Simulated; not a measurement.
**Quasiparticle gap of SnI2 (1T monolayer)**

Wanted: the gap of SnI2 (1T monolayer) with a many-body correction, and the time that it takes.

Calculated with an electronic-structure code; PBE, then G0W0 on it, plane waves, PAW.

This is a report of a sequence of runs, with most program output left out.

In doubt: masses and optical values from hybrid runs of this build are listed as unsure (in some of the runs), which bears on the screening that GW takes from such a start.

**1. Starting point**

The cell holds 3 atoms: 1 Sn and 2 I. Its edges and angles: a = 4.128 Å, b = 4.128 Å, c = 33.900 Å, α = 90.0°, β = 90.0°, γ = 120.0°. Vacuum lies along c.

As a file:

```cif
data_structure
_symmetry_space_group_name_H-M 'P 1'
_symmetry_Int_Tables_number 1
_cell_length_a 4.1282
_cell_length_b 4.1282
_cell_length_c 33.9000
_cell_angle_alpha 90.000
_cell_angle_beta 90.000
_cell_angle_gamma 120.000
_cell_volume 500.33
loop_
_atom_site_label
_atom_site_type_symbol
_atom_site_fract_x
_atom_site_fract_y
_atom_site_fract_z
_atom_site_occupancy
Sn1 Sn 0.00000 0.00000 0.50000 1
I2 I 0.33333 0.66667 0.54948 1
I3 I 0.66667 0.33333 0.45052 1
```

The start is a generated structure, not a measured one. Spin-orbit coupling is left out unless a step names it. The default PAW set here is soft_2. Its files were made with PBE. The Coulomb interaction is cut off across the vacuum.

**2. Relaxing the structure**

The structure is relaxed first.

This step: DFT, PBE, plane waves, PAW.

input.yaml

```yaml
crystal:
  lattice:
    - [4.1282098, 0.0, 0.0]
    - [-2.0641049, 3.575134559, 0.0]
    - [0.0, 0.0, 33.9]
  atoms:
    - { symbol: Sn, position: [0.0, 0.0, 0.5] }
    - { symbol: I, position: [0.3333333333, 0.6666666667, 0.5494822605] }
    - { symbol: I, position: [0.6666666667, 0.3333333333, 0.4505177395] }
  periodic: [true, true, false]
kpoints:
  mp_grid: { grid: [6, 6, 1] }
hamiltonian:
  xc: pbe
scf:
  occupations: { method: fermi_dirac, width: 0.02 }
relax:
  f_tol: 0.01
  max_steps: 100
  cell: {}
```

Launch:

```bash
$ dft run input.yaml --threads 3 --pin off --max-ram 92160MiB --backend cuda --events-out ev --progress --plain --runs-dir out --devices 1 --max-vram 13GiB
```

Wall time 22 s (1 × NVIDIA H100 80GB HBM3 (shared by 6 runs) with 3 threads of AMD EPYC 7R13 (Zen 3), shared host); peak memory 1.1 GiB; 30 s of CPU time.

Step by step:

```tsv
step	energy less that of the first step (eV)	largest force component (eV/Å)	volume (Å³)
1	0.0000	2.1792	500.33
2	-0.7284	0.8538	512.39
3	-0.9822	0.1840	543.20
4	-1.0594	0.0318	578.40
5	-1.0764	0.0639	603.01
6	-1.0784	0.0269	609.98
7	-1.0786	0.0007	611.24
8*	-1.0837	0.0002	611.24
9	-1.0839	0.0016	614.54
10*	-1.0840	0.0016	614.54
```

Relaxation steps marked * repeat the geometry before them on a plane-wave basis chosen anew for their cell, so energy and pressure can jump there.

The run keeps the 12 symmetry operations that it works with, so distortions that break them were not tested.

```tsv
cell as run	before	after	change
a (Å)	4.128	4.575	+10.8 %
b (Å)	4.128	4.575	+10.8 %
```

The atoms that moved most (Å, along periodic axes as changes of fractional coordinates times the final cell, across vacuum about the mean position):

```tsv
atom	dx	dy	dz	length
I3	0.000	0.000	-0.168	0.168
I2	0.000	0.000	0.168	0.168
```

Final coordinates:

```
Sn I
1.0
     4.57519    0.00000    0.00000
    -2.28760    3.96223    0.00000
     0.00000    0.00000   33.90000
Sn I
1 2
Cartesian
  0.0000 0.0000 16.9500
  0.0000 2.6415 18.7959
  2.2876 1.3207 15.1041
```

The program's warnings for this run: band table not solved further.

**3. Bands along the symmetry lines**

Levels along a band path and on the mesh show where this functional puts the band edges.

The cell differs from the one that the last finished run ended in (c 33.900 → 30.600 Å).

input.yaml

```yaml
crystal:
  lattice:
    - [4.575192308, 0.0, 0.0]
    - [-2.287596154, 3.962232766, 0.0]
    - [0.0, 0.0, 30.6]
  atoms:
    - { symbol: Sn, position: [0.0, 0.0, 0.5] }
    - { symbol: I, position: [0.3333333333, 0.6666666667, 0.5603230293] }
    - { symbol: I, position: [0.6666666667, 0.3333333333, 0.4396769707] }
  periodic: [true, true, false]
kpoints:
  mp_grid: { grid: [6, 6, 1] }
  band_path:
    path:
      - [0, 0, 0]
      - [0.5, 0, 0]
      - [0.3333333333333, 0.3333333333333, 0]
      - [0, 0, 0]
    npoints: 10
hamiltonian:
  xc: pbe
scf:
  occupations: { method: fermi_dirac, width: 0.02 }
  n_extra_bands: 5
output:
  eigenvalues: true
  forces: true
  stress: true
  write_density: true
  write_potential: true
  elf: true
  volumetric_format: npy
```

It took 7.3 s on 1 × NVIDIA H100 80GB HBM3 (shared by 6 runs) with 3 threads; peak memory 1.2 GiB; 8.4 s of CPU time.

This step gave:

* filled bands: 24
* gap: 2.046 eV
* valence top at: k = (0.133, 0.133, 0.000)
* conduction bottom at: Γ
* least direct gap: 2.433 eV
* cell height: 30.60 Å
* thickness between outer atoms: 3.692 Å
* ionisation potential (top face): 6.004 eV
* electron affinity (top face): 3.958 eV

Over mesh and path the gap is 2.046 eV, from k = (0.133, 0.133, 0.000) to k = Γ. The least direct gap found is 2.433 eV, at k = (0.050, 0.000, 0.000). On the 6×6×1 mesh alone the same run gives 2.075 eV, so that mesh misses an edge of PBE: 2.075 − 2.046 = +0.029 eV. The program's warnings for this run: xc potential rough in thin density.

The electronic bands at the labelled points (eV, zero at the top of the highest nominally filled band):

```tsv
point	band 21	band 22	band 23	band 24	band 25	band 26	band 27	band 28
Γ	-1.15	-0.98	-0.98	-0.39	2.05	2.91	2.91	5.40
halfway	-1.70	-1.26	-0.96	-0.11	2.66	3.35	3.52	5.69
M	-2.04	-1.22	-1.07	-0.60	2.85	3.60	3.83	5.22
halfway	-2.21	-1.28	-1.21	-0.26	3.33	3.47	3.86	5.70
K	-2.53	-1.28	-1.28	-0.11	3.52	3.52	4.01	6.79
halfway	-1.63	-1.30	-1.10	-0.03	3.00	3.27	3.57	5.89
Γ	-1.15	-0.98	-0.98	-0.39	2.05	2.91	2.91	5.40
```

Valence density in the ca plane at fractional y = 0.000, with atoms of Sn within 0.2 Å of it. It is the smooth field of the valence electrons, not physical close to the nuclei.

Ten steps, logarithmic in the rise over the least value, from '0' (0 e/Å³) to '9' (14 e/Å³), each cell a mean:
```
00000000000000000000013689742100000000000000
00000000000000000000012456531000000000000000
00000000000000000000011223211100000000000000
00000000000000000001111111111111000000000000
00000000000000000011111100011111100000000000
00000000000000000112211100011221100000000000
00000000000000000011211100011221100000000000
00000000000000000011111111111111100000000000
00000000000000000001111122111110000000000000
00000000000000000000011344321000000000000000
00000000000000000000012578641000000000000000
00000000000000000000013699852100000000000000
```
Columns run along c (16.0 Å, from fractional 0.21 to 0.73 of the cell), rows up along a (4.6 Å). Atoms in or near the plane, at fractional coordinates: Sn at (0.50, 0.00).

Electrostatic potential energy in the ca plane at fractional y = 0.000, with atoms of Sn within 0.2 Å of it. With pseudopotentials it is smooth inside the atoms' cores, unlike the true potential.

Values in eV, 7 rows by 16 columns, each cell a mean:
```
  0   0   0   0   0   0  -1  -3 -12  -9  -8  -1   0   0   0   0
  0   0   0   0   0   0  -1  -2  -9 -12  -4  -1   0   0   0   0
  0   0   0   0   0   0  -2  -4  -3  -3  -3  -3  -1   0   0   0
  0   0   0   0   0   0  -2  -5  -2  -2  -4  -4  -1   0   0   0
  0   0   0   0   0   0  -1  -3  -4  -5  -3  -2   0   0   0   0
  0   0   0   0   0   0  -1  -3 -12 -14  -5  -1   0   0   0   0
  0   0   0   0   0   0  -1  -4 -11  -5  -9  -1   0   0   0   0
```
Columns run along c (16.0 Å, from fractional 0.21 to 0.73 of the cell; values clipped at the 3rd and 97th percentile), rows up along a (4.6 Å). Atoms in or near the plane, at fractional coordinates: Sn at (0.50, 0.00).

**4. The quasiparticle correction**

G0W0 replaces the xc potential by a self-energy built once from the orbitals of the start. Levels are corrected in the window of bands that the input names, at points of the mesh.

This step: G0W0 on PBE, plane waves, PAW.

input.yaml, the sections that differ from step 3:

```yaml
kpoints:
  mp_grid: { grid: [6, 6, 1] }
scf:
  occupations: { method: fixed }
  convergence: { dr2_threshold: 1.0e-10 }
gw:
  n_empty_bands: 1453
  ecut_chi: 110.0
  qp_bands: [v2, c2]
  qp_kpoints: band_edges
  screening: { model: contour_deformation }
# crystal, hamiltonian: as in step 3
# output: removed
```

It took 2 min on 1 × NVIDIA H100 80GB HBM3 (shared by 6 runs) with 3 threads; peak memory 5.6 GiB; 3.1 min of CPU time.

Numbers from this step:

```yaml
bands_summed: 1477
plane_waves_in_the_screening_matrix: 1433
q_points_in_the_mesh: 36
g0w0_gap_over_the_corrected_points: 3.444 eV
k_of_the_valence_top: 0, 0.1667, 0
k_of_the_conduction_bottom: 0, 0, 0
starting_gap_on_the_mesh: 2.075 eV
z_at_the_valence_top: 0.7482
z_at_the_conduction_bottom: 0.7780
least_direct_g0w0_gap_over_the_corrected_points: 3.826 eV
```

Over all 7 irreducible mesh points the G0W0 gap is 3.444 eV, from k = (0.000, 0.167, 0.000) to k = Γ. The PBE gap of this run on the mesh is 2.075 eV. Other states bound it: the two that bound the G0W0 gap lie 2.078 eV apart in PBE, so state for state the correction is 3.444 − 2.078 = +1.366 eV, while gap against gap it is 3.444 − 2.075 = +1.369 eV.

Labels follow the order of the start: v1 is the top filled band, c1 the lowest empty one; levels that stay degenerate share a row, the window can cut a multiplet, doubted levels are not marked in this list, bands outside the window were not corrected, and the list may be a part of the corrected levels. Levels before and after the correction, in eV, zero at the valence-band top of each column:

```tsv
	conduction bottom	valence top
Kohn-Sham	2.07	0.00
G0W0	3.44	0.00
```

```tsv
	level	occupation	energy (eV)
Kohn-Sham	Γ v2	2	-0.947
Kohn-Sham	Γ v1	2	-0.364
Kohn-Sham	Γ c1	0	2.075
Kohn-Sham	Γ c2	0	2.942
Kohn-Sham	(0 0.167 0) v2	2	-0.896
Kohn-Sham	(0 0.167 0) v1	2	-0.004
Kohn-Sham	(0 0.167 0) c1	0	2.558
Kohn-Sham	(0 0.167 0) c2	0	3.124
G0W0	Γ v2	2	-1.020
G0W0	Γ v1	2	-0.382
G0W0	Γ c1	0	3.444
G0W0	Γ c2	0	4.379
G0W0	(0 0.167 0) v2	2	-0.967
G0W0	(0 0.167 0) v1	2	0.000
G0W0	(0 0.167 0) c1	0	3.955
G0W0	(0 0.167 0) c2	0	4.557
```

The parts of the quasiparticle energy for the two states that bound the G0W0 gap, in eV on the run's own scale (QP = start + Σx + Σc − Vxc, with Σc at the quasiparticle energy):

```tsv
edge	k	band	start	Σx	Σc	Vxc	Z	QP
valence top	(0.000, 0.167, 0.000)	24	−6.036	−16.635	0.867	−14.816	0.748	−6.988
conduction bottom	Γ	25	−3.958	−7.125	−3.191	−10.730	0.778	−3.544
```

**5. Spin-orbit coupling**

This run has two-component orbitals with spin-orbit coupling.

This step: DFT, PBE with spin-orbit coupling, plane waves, PAW.

input.yaml, the sections that differ from step 4:

```yaml
kpoints:
  mp_grid: { grid: [6, 6, 1] }
  band_path:
    path:
      - [0, 0, 0]
      - [0.5, 0, 0]
      - [0.3333333333333, 0.3333333333333, 0]
      - [0, 0, 0]
    npoints: 10
scf:
  occupations: { method: fixed }
  n_extra_bands: 10
magnetization:
  noncollinear: true
  spin_orbit: true
output:
  eigenvalues: true
  forces: true
  stress: true
# crystal, hamiltonian: as in step 4
# gw: removed
```

Run time: 12 s. Hardware: 1 × NVIDIA H100 80GB HBM3 (shared by 6 runs) with 3 threads; peak memory 1.8 GiB.

This step gave:

```
filled bands                    : 48
gap                             : 1.889 eV
valence top at                  : k = (0.100, 0.100, 0.000)
conduction bottom at            : Γ
least direct gap                : 2.202 eV
cell height                     : 30.60 Å
thickness between outer atoms   : 3.692 Å
ionisation potential (top face) : 5.921 eV
electron affinity (top face)    : 4.032 eV
```

Over mesh and path the gap is 1.889 eV, from k = (0.100, 0.100, 0.000) to k = Γ. The least direct gap found is 2.202 eV, at k = Γ. On the 6×6×1 mesh alone the same run gives 1.902 eV, so that mesh misses an edge of PBE+SOC: 1.902 − 1.889 = +0.013 eV. PBE+SOC against PBE: 1.889 − 2.046 = −0.157 eV. Mesh, set of files and cutoff are the same, but the valence top lies at another k point, so this need not be the shift of one pair of states.

**6. Side by side**

Each gap is the least one over the points named; times are wall times on shared hosts, not benchmarks. A G0W0 time includes the run's own self-consistent start. Rows marked * are further runs, not shown as steps, whose inputs differ from the G0W0 step on the same start in the columns given; solver thresholds can differ too.

```tsv
level	mesh	files, cutoff	bands summed, screening	points	gap (eV)	valence top	conduction bottom	least direct gap (eV)	time
PBE	6×6×1	soft_2 PAW, 420 eV	-	mesh and path	2.046	(0.133, 0.133, 0.000)	Γ	2.433	7.3 s
PBE+SOC	6×6×1	soft_2 PAW, 420 eV	-	mesh and path	1.889	(0.100, 0.100, 0.000)	Γ	2.202	12 s
G0W0@PBE*	6×6×1	soft_2 PAW, 420 eV	262, 33 eV	all 7 irreducible mesh points	3.179	(0.000, 0.167, 0.000)	Γ	3.612	28 s
G0W0@PBE*	6×6×1	soft_2 PAW, 420 eV	699, 66 eV	all 7 irreducible mesh points	3.348	(0.000, 0.167, 0.000)	Γ	3.751	62 s
G0W0@PBE	6×6×1	soft_2 PAW, 420 eV	1477, 110 eV	all 7 irreducible mesh points	3.444	(0.000, 0.167, 0.000)	Γ	3.826	2 min
G0W0@PBE*	6×6×1	soft_2 PAW, 420 eV	2693, 165 eV	all 7 irreducible mesh points	3.493	(0.167, 0.167, 0.000)	Γ	3.867	5.6 min
G0W0@PBE*	9×9×1	soft_2 PAW, 420 eV	699, 66 eV	all 12 irreducible mesh points	3.322	(0.111, 0.111, 0.000)	Γ	3.761	2.7 min
G0W0@PBE*	3×3×1	soft_2 PAW, 420 eV	699, 66 eV	all 3 irreducible mesh points	3.376	(0.333, 0.333, 0.000)	Γ	3.689	16 s
```

**7. What came out**

| Quantity | Value |
| --- | --- |
| PBE gap over mesh and path | 2.046 eV, from k = (0.133, 0.133, 0.000) to k = Γ |
| G0W0@PBE gap over all 7 irreducible mesh points | 3.444 eV, from k = (0.000, 0.167, 0.000) to k = Γ |
| PBE+SOC gap over mesh and path | 1.889 eV |
| GW settings | 6×6×1 mesh, 1453 empty bands, screening to 110 eV |
| known limits | finite bands, screening cutoff and k mesh; no spin-orbit coupling in G0W0; screening cutoff under 40 eV in some runs |

In words: Over all 7 irreducible mesh points the G0W0 gap is 3.444 eV, from k = (0.000, 0.167, 0.000) to k = Γ. The PBE gap of this run on the mesh is 2.075 eV. Other states bound it: the two that bound the G0W0 gap lie 2.078 eV apart in PBE, so state for state the correction is 3.444 − 2.078 = +1.366 eV, while gap against gap it is 3.444 − 2.075 = +1.369 eV. The valence state moves by −6.988 − (−6.036) = −0.952 eV and the conduction state by −3.544 − (−3.958) = +0.414 eV, on the run's own scale; with 262 bands the edge states move by −0.343 and +0.757 eV, so the split between the edges depends on the bands and cutoff. Over mesh and path, PBE puts the valence top at k = (0.133, 0.133, 0.000), where no G0W0 correction was computed. The G0W0 gap over the whole zone is therefore not known from this run; at its settings it can only be equal to or under the 3.444 eV found, and no correction is carried over from another point. For the start itself the gap is 2.046 eV over mesh and path and 2.075 eV on the mesh of the G0W0 run. From 262 bands and 33 eV to 2693 bands and 165 eV the gap moves by 3.493 − 3.179 = +0.314 eV (rung by rung 3.179, 3.348, 3.444, 3.493 eV); bands and screening cutoff rise together, so their parts are not told apart. The states that bound the gap change along the series, so no limit is drawn and it is not known. With the 9×9×1 mesh in place of the 6×6×1 mesh and all else as in the G0W0@PBE row with 699 bands, the gap differs by 3.322 − 3.348 = −0.026 eV, and that of the start by 2.047 − 2.075 = −0.028 eV; an edge lies at another k point, so this need not be the shift of one pair of states. With the 3×3×1 mesh in place of the 6×6×1 mesh and all else as in the G0W0@PBE row with 699 bands, the gap differs by 3.376 − 3.348 = +0.028 eV, and that of the start by 2.157 − 2.075 = +0.082 eV; an edge lies at another k point, so this need not be the shift of one pair of states. G0W0 on other starts in this series, not shown as steps and not all at these settings: 3.716 eV on HSE06 (6×6×1, soft_2 PAW, 699 bands, 66 eV). PBE+SOC against PBE: 1.889 − 2.046 = −0.157 eV. Mesh, set of files and cutoff are the same, but the valence top lies at another k point, so this need not be the shift of one pair of states. What spin-orbit coupling does to the G0W0 levels was not computed, so no sum with the G0W0 gap is formed. For the further run with 699 bands on the 6×6×1 mesh, the program warns: eigensolver not converged. For the further run with 2693 bands on the 6×6×1 mesh, the program warns: subspace factor gpu capped. For the further run with 699 bands on the 9×9×1 mesh, the program warns: eigensolver not converged. For the further run with 699 bands on the 3×3×1 mesh, the program warns: eigensolver not converged. The G0W0 runs are scalar-relativistic. G0W0 is shown with one set of atomic data (soft_2 PAW), so the error from the files is not known here. A screening cutoff under 40 eV is crude: G0W0@PBE with 262 bands at 33 eV.

[Paths, hosts, dates, memory and timing lines, banners, echoed tables and standing remarks are left out of the program output.]

[Logs are printed without paths, hosts, clocks, repeated set-up lines and the standing remarks that a program may print on its own settings, such as how far it seeks lower states.]

[Runs of the session that timed out or met a known fault of the program may be left out.]

[Cells called generated may have been cut or substituted from an entry of the Crystallography Open Database or the Materials Project.]

[Hosts, paths, dates, database ids (printed as entryN), source tags and the programs' standing remarks are cut or masked in the printed files.]
